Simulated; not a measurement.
# Tc of BaPdAu in the AlB2 type from its phonons

What Tc do the phonons of BaPdAu in the AlB2 type give, and how does it depend on μ*? The cell shown first is a relaxed one, from steps not shown here.

Calculated with an electronic-structure code; DFT LDA, scalar-relativistic, plane waves, PAW; PAW set soft_1.

Most raw output is cut from this account.

The structure was built from a prototype and need not be the compound's stable phase.

### Step 1. The cell after earlier relaxation steps

It takes space group P-6m2 (No. 187, hexagonal). The conventional cell has a = 4.565 Å, b = 4.565 Å, c = 4.181 Å, α = 90.00°, β = 90.00°, γ = 120.00°. Ba has 6 Au at 3.36 Å and 6 Pd at 3.36 Å nearest. Nearest to Au lie 3 Pd at 2.64 Å and 6 Ba at 3.36 Å. Pd has 3 Au at 2.64 Å and 6 Ba at 3.36 Å nearest. Farther neighbours are not listed.

Structure file:

```cif
data_structure
_symmetry_space_group_name_H-M 'P-6m2'
_symmetry_Int_Tables_number 187
_cell_length_a 4.5648
_cell_length_b 4.5648
_cell_length_c 4.1809
_cell_angle_alpha 90.000
_cell_angle_beta 90.000
_cell_angle_gamma 120.000
_cell_volume 75.45
loop_
_atom_site_label
_atom_site_type_symbol
_atom_site_symmetry_multiplicity
_atom_site_Wyckoff_symbol
_atom_site_fract_x
_atom_site_fract_y
_atom_site_fract_z
_atom_site_occupancy
Ba1 Ba 1 a 0.00000 0.00000 0.00000 1
Au1 Au 1 d 0.33333 0.66667 0.50000 1
Pd1 Pd 1 f 0.66667 0.33333 0.50000 1
```

### Step 2. Coupling and resistivity: q 3×3×2, k 6×6×6, scattering 8×8×8

The run that gives the couplings also evaluates McMillan's and Allen and Dynes's formulas and, where asked, the Eliashberg equations, over a range of μ*.

The input, input.yaml:

```yaml
crystal:
  lattice:
    - [4.5647663413, 2.7984e-06, 0.0]
    - [-2.2823855941, 3.9532022147, 0.0]
    - [0.0, 0.0, 4.1808586364]
  atoms:
    - { symbol: Ba, position: [0.0, 0.0, 0.0] }
    - { symbol: Au, position: [0.3333333333, 0.6666666667, 0.5] }
    - { symbol: Pd, position: [0.6666666667, 0.3333333333, 0.5] }
kpoints:
  mp_grid: { grid: [6, 6, 6] }
hamiltonian:
  xc: lda
  pseudopotentials: { kind: paw, paw: { folder: soft_1 }, xc_functional: pbe }
scf:
  occupations: { method: methfessel_paxton, width: 0.2 }
output:
  eigenvalues: true
phonons:
  method: dfpt
  qmesh: [3, 3, 2]
  temperatures: { t_max: 1000, t_step: 50 }
  qpath:
    path:
      - [[0.0, 0.0, 0.0], [0.5, 0.0, 0.0], [0.33333333, 0.33333333, 0.0], [0.0, 0.0, 0.0], [0.0, 0.0, 0.5], [0.5, 0.0, 0.5], [0.33333333, 0.33333333, 0.5], [0.0, 0.0, 0.5]]
      - [[0.5, 0.0, 0.5], [0.5, 0.0, 0.0]]
      - [[0.33333333, 0.33333333, 0.5], [0.33333333, 0.33333333, 0.0]]
    npoints: 10
  electrical_resistivity:
    mesh: [8, 8, 8]
    temperatures: [20.0, 50.0, 77.0, 100.0, 150.0, 200.0, 300.0, 400.0, 600.0, 800.0]
  superconductivity: { mesh: [8, 8, 8] }
```

On the command line:

```bash
$ dft run input.yaml --threads 4 --pin off --max-ram 12288MiB --backend cpu --events-out ev --progress --plain --runs-dir out
```

Wall time 6.7 min (4 threads of Arm Neoverse V1, shared host); peak memory 2.4 GiB; 26 min of CPU time.

Numbers from this step:

| Property | Result |
| --- | --- |
| volume per atom | 25.15 Å³/atom |
| metallic on mesh | yes |
| gap on the k-mesh | 0 eV |
| zero point energy | 0.04936 eV/cell |
| share of imaginary modes in the plain interpolation between solved wavevectors | 0 |
| highest frequency, solved or plainly interpolated | 174.6 cm⁻¹ |
| Debye temperature (second moment) | 185 K |
| resistivity at 300 K | 27.28 μΩ cm, mean of the axes |
| coupling constant λ | 0.2768 |
| density of states at the Fermi level | 0.575 states/eV a spin and cell |
| log mean phonon energy ħω_log | 6.729 meV |
| transport coupling constant λ_tr | 0.2484, 0.2484, 0.3311 (xx, yy, zz) |
| Drude plasma energy | 4.373, 4.373, 2.791 eV (xx, yy, zz) |
| resistivity times mean free path | 15.88, 15.88, 49.86 × 10⁻¹⁶ Ω m² (xx, yy, zz) |
| second-moment phonon energy ħω₂ | 9.928 meV |

An empty cell: under 1 mK by a formula, or no transition down to the floor of the Eliashberg search. Transition temperatures:

```csv
μ*,McMillan Tc (K),Allen–Dynes Tc (K)
0.08,0.0461,0.0466
0.1,0.0159,0.016
0.12,0.0038,0.00384
0.13,0.00152,0.00153
0.14,-,-
0.16,-,-
0.2,-,-
```

### Step 3. Electron–phonon run: scattering mesh 12×12×12

The next rung changes the scattering mesh, which samples the Fermi surface.

input.yaml: that of step 2 with these lines changed.

```diff
@@ -29,4 +29,4 @@
   electrical_resistivity:
-    mesh: [8, 8, 8]
+    mesh: [12, 12, 12]
     temperatures: [20.0, 50.0, 77.0, 100.0, 150.0, 200.0, 300.0, 400.0, 600.0, 800.0]
-  superconductivity: { mesh: [8, 8, 8] }
+  superconductivity: { mesh: [12, 12, 12] }
```

Elapsed: 15 min, on 4 threads; peak memory 6.3 GiB; 61 min of CPU time.

This step gave:

* resistivity at 300 K: 25.57 μΩ cm, mean of the axes
* coupling constant λ: 0.2764
* density of states at the Fermi level: 0.5696 states/eV a spin and cell
* log mean phonon energy ħω_log: 6.764 meV
* transport coupling constant λ_tr: 0.2456, 0.2456, 0.3278 (xx, yy, zz)
* Drude plasma energy: 4.476, 4.476, 2.885 eV (xx, yy, zz)
* resistivity times mean free path: 15.41, 15.41, 48.24 × 10⁻¹⁶ Ω m² (xx, yy, zz)
* second-moment phonon energy ħω₂: 10.01 meV

An empty cell: under 1 mK by a formula, or no transition down to the floor of the Eliashberg search. Transition temperatures:

```csv
μ*,McMillan Tc (K),Allen–Dynes Tc (K)
0.08,0.0457,0.0462
0.1,0.0157,0.0159
0.12,0.00373,0.00376
0.13,0.00148,0.0015
0.14,-,-
0.16,-,-
0.2,-,-
```

Between step 2 and this run (scattering mesh 12×12×12) the value for the log mean phonon energy ħω_log moves from 6.73 meV to 6.76 meV.

### Step 4. Electron–phonon run: q 3×3×2, k 9×9×6, scattering 12×12×12

The next rung changes the k mesh of the density and its response.

input.yaml: that of step 3 with these lines changed.

```diff
@@ -10,3 +10,3 @@
 kpoints:
-  mp_grid: { grid: [6, 6, 6] }
+  mp_grid: { grid: [9, 9, 6] }
 hamiltonian:
```

The mesh is denser.

Elapsed: 21 min, on 4 threads; peak memory 6.4 GiB; 83 min of CPU time.

Numbers from this step:

```yaml
zero_point_energy: 0.04899 eV/cell
highest_frequency_solved_or_plainly_interpolated: 171.1 cm⁻¹
debye_temperature_second_moment: 183 K
resistivity_at_300_k: 23.99 μΩ cm, mean of the axes
coupling_constant_lambda: 0.2381
density_of_states_at_the_fermi_level: 0.5635 states/eV a spin and cell
log_mean_phonon_energy_omega_log: 7.148 meV
transport_coupling_constant_lambda_tr: 0.2266, 0.2266, 0.3111 (xx, yy, zz)
drude_plasma_energy: 4.49, 4.49, 2.864 eV (xx, yy, zz)
resistivity_times_mean_free_path: 15.44, 15.44, 49.02 × 10⁻¹⁶ Ω m² (xx, yy, zz)
second_moment_phonon_energy_omega: 10.27 meV
```

An empty cell: under 1 mK by a formula, or no transition down to the floor of the Eliashberg search. Transition temperatures:

```csv
μ*,McMillan Tc (K),Allen–Dynes Tc (K)
0.08,0.0104,0.0105
0.1,0.00202,0.00204
0.12,-,-
0.13,-,-
0.14,-,-
0.16,-,-
0.2,-,-
```

The Eliashberg function α²F has structure finer than the step of the table below, so its rows give means over 0.5 meV, whole bins alone (the curve runs from 0.083 to 21.1 meV). Peaks (meV: height): α²F 3.89: 0.110, 7.04: 0.118, 8.87: 0.114, 13.84: 0.0705, 18.14: 0.0914, 20.80: 0.477; α²F tr 7.04: 0.156, 19.14: 0.0776, 20.80: 0.588.

Eliashberg function α²F against phonon energy; means over each step:

```csv
phonon energy (meV),α²F,α²F tr
0.5,1.8e-5,0
1.0,3.2e-4,7.0e-5
1.5,9.1e-4,3.9e-4
2.0,0.00159,0.00105
2.5,0.00284,0.00229
3.0,0.0210,0.0196
3.5,0.0839,0.0844
4.0,0.100,0.0983
4.5,0.0761,0.0780
5.0,0.0683,0.0754
5.5,0.0510,0.0533
6.0,0.0478,0.0541
6.5,0.0555,0.0734
7.0,0.0946,0.130
7.5,0.0791,0.122
8.0,0.0563,0.0814
8.5,0.0587,0.0608
9.0,0.0801,0.0774
9.5,0.0528,0.0511
10.0,0.0643,0.0631
10.5,0.0793,0.0862
11.0,0.0501,0.0533
11.5,0.0225,0.0252
12.0,0.0131,0.0185
12.5,0.0249,0.0288
13.0,0.0467,0.0488
13.5,0.0554,0.0439
14.0,0.0363,0.0174
14.5,2.8e-4,2.7e-4
15.0,0,0
15.5,0,0
16.0,0,0
16.5,0,0
17.0,2.0e-5,2.0e-5
17.5,0.00404,0.00369
18.0,0.0502,0.0408
18.5,0.0738,0.0582
19.0,0.0731,0.0671
19.5,0.0641,0.0579
20.0,0.0363,0.0196
20.5,0.140,0.136
```

The Eliashberg function α²F has structure finer than the step of the table below, so its rows give means over 1 meV, whole bins alone (the curve runs from 0.083 to 21.1 meV). Peaks (meV: height): α²F 3.9: 0.110, 7.0: 0.118, 8.9: 0.114, 20.8: 0.477; Ba 3.9: 0.0187, 8.9: 0.0709, 10.5: 0.0606, 13.8: 0.0612; Au 3.9: 0.0624, 20.8: 0.168; Pd 7.0: 0.0702, 18.1: 0.0719, 20.8: 0.305.

Table of Eliashberg function α²F by phonon energy; means over each step:

```csv
phonon energy (meV),α²F,Ba,Au,Pd
1,3.6e-4,1.1e-4,1.7e-4,8.5e-5
2,0.00165,4.7e-4,7.9e-4,4.0e-4
3,0.0287,0.00293,0.0168,0.00903
4,0.0946,0.0152,0.0531,0.0263
5,0.0656,0.0123,0.0341,0.0193
6,0.0491,0.00833,0.0197,0.0211
7,0.0832,0.00869,0.0251,0.0494
8,0.0591,0.00471,0.0234,0.0310
9,0.0698,0.0383,0.0187,0.0128
10,0.0661,0.0415,0.0171,0.00759
11,0.0533,0.0401,0.00957,0.00364
12,0.0138,0.00980,0.00262,0.00142
13,0.0437,0.0277,0.0115,0.00453
14,0.0330,0.0263,0.00512,0.00166
15,0,0,0,0
16,0,0,0,0
17,2.8e-4,1.8e-6,1.5e-5,2.7e-4
18,0.0469,0.00144,0.00894,0.0365
19,0.0718,0.00123,0.0199,0.0507
20,0.0437,1.7e-4,0.0146,0.0289
```

Against step 3 (now k-mesh 9×9×6), the log mean phonon energy ħω_log goes from 6.76 to 7.15 meV (+6 %), the free energy moves by +5.4 meV an atom and the coupling constant λ goes from 0.276 to 0.238.

### Step 5. Summary of results

| Property | Result |
| --- | --- |
| meshes | q 3×3×2, k 9×9×6, scattering 12×12×12 |
| coupling constant λ | 0.238 |
| log mean phonon energy ħω_log | 7.15 meV |
| Allen–Dynes Tc at μ* = 0.1 | 0.00204 K |

What this shows: In the last run (LDA, q 3×3×2, k 9×9×6, scattering 12×12×12), with λ = 0.24 and ħω_log = 7.15 meV, Tc at μ* = 0.13 is under 1 mK by the formulas. In that run Allen and Dynes's formula gives no transition above 0.05 K at μ* = 0.10 or more. By the run's own test λ is not converged in the fine mesh: it moves by 6 % between the two finest, and by up to 13 % in the other runs. The run's transport test calls it not converged in the mesh; ρ(300 K) moves by 28 % in the component that moves most. Over the runs, λ takes the values 0.277, 0.276 and 0.238, in the order shown. No spin–orbit coupling, which matters for Au. The structure is a hand-built model. The compound is a prototype filled by a generator; whether it can be made, and whether it orders so, was not tested. μ* is a typed number, phonons are harmonic, and spin fluctuations are left out; with λ this near or under μ*(1 + 0.62 λ), the formulas give Tc only to its order of magnitude, or none.

[Logs are printed without paths, hosts, clocks, repeated set-up lines and the standing remarks that a program may print on its own settings, such as how far it seeks lower states.]

[Hosts, paths, dates, database ids (printed as entryN), source tags and the programs' standing remarks are cut or masked in the printed files.]
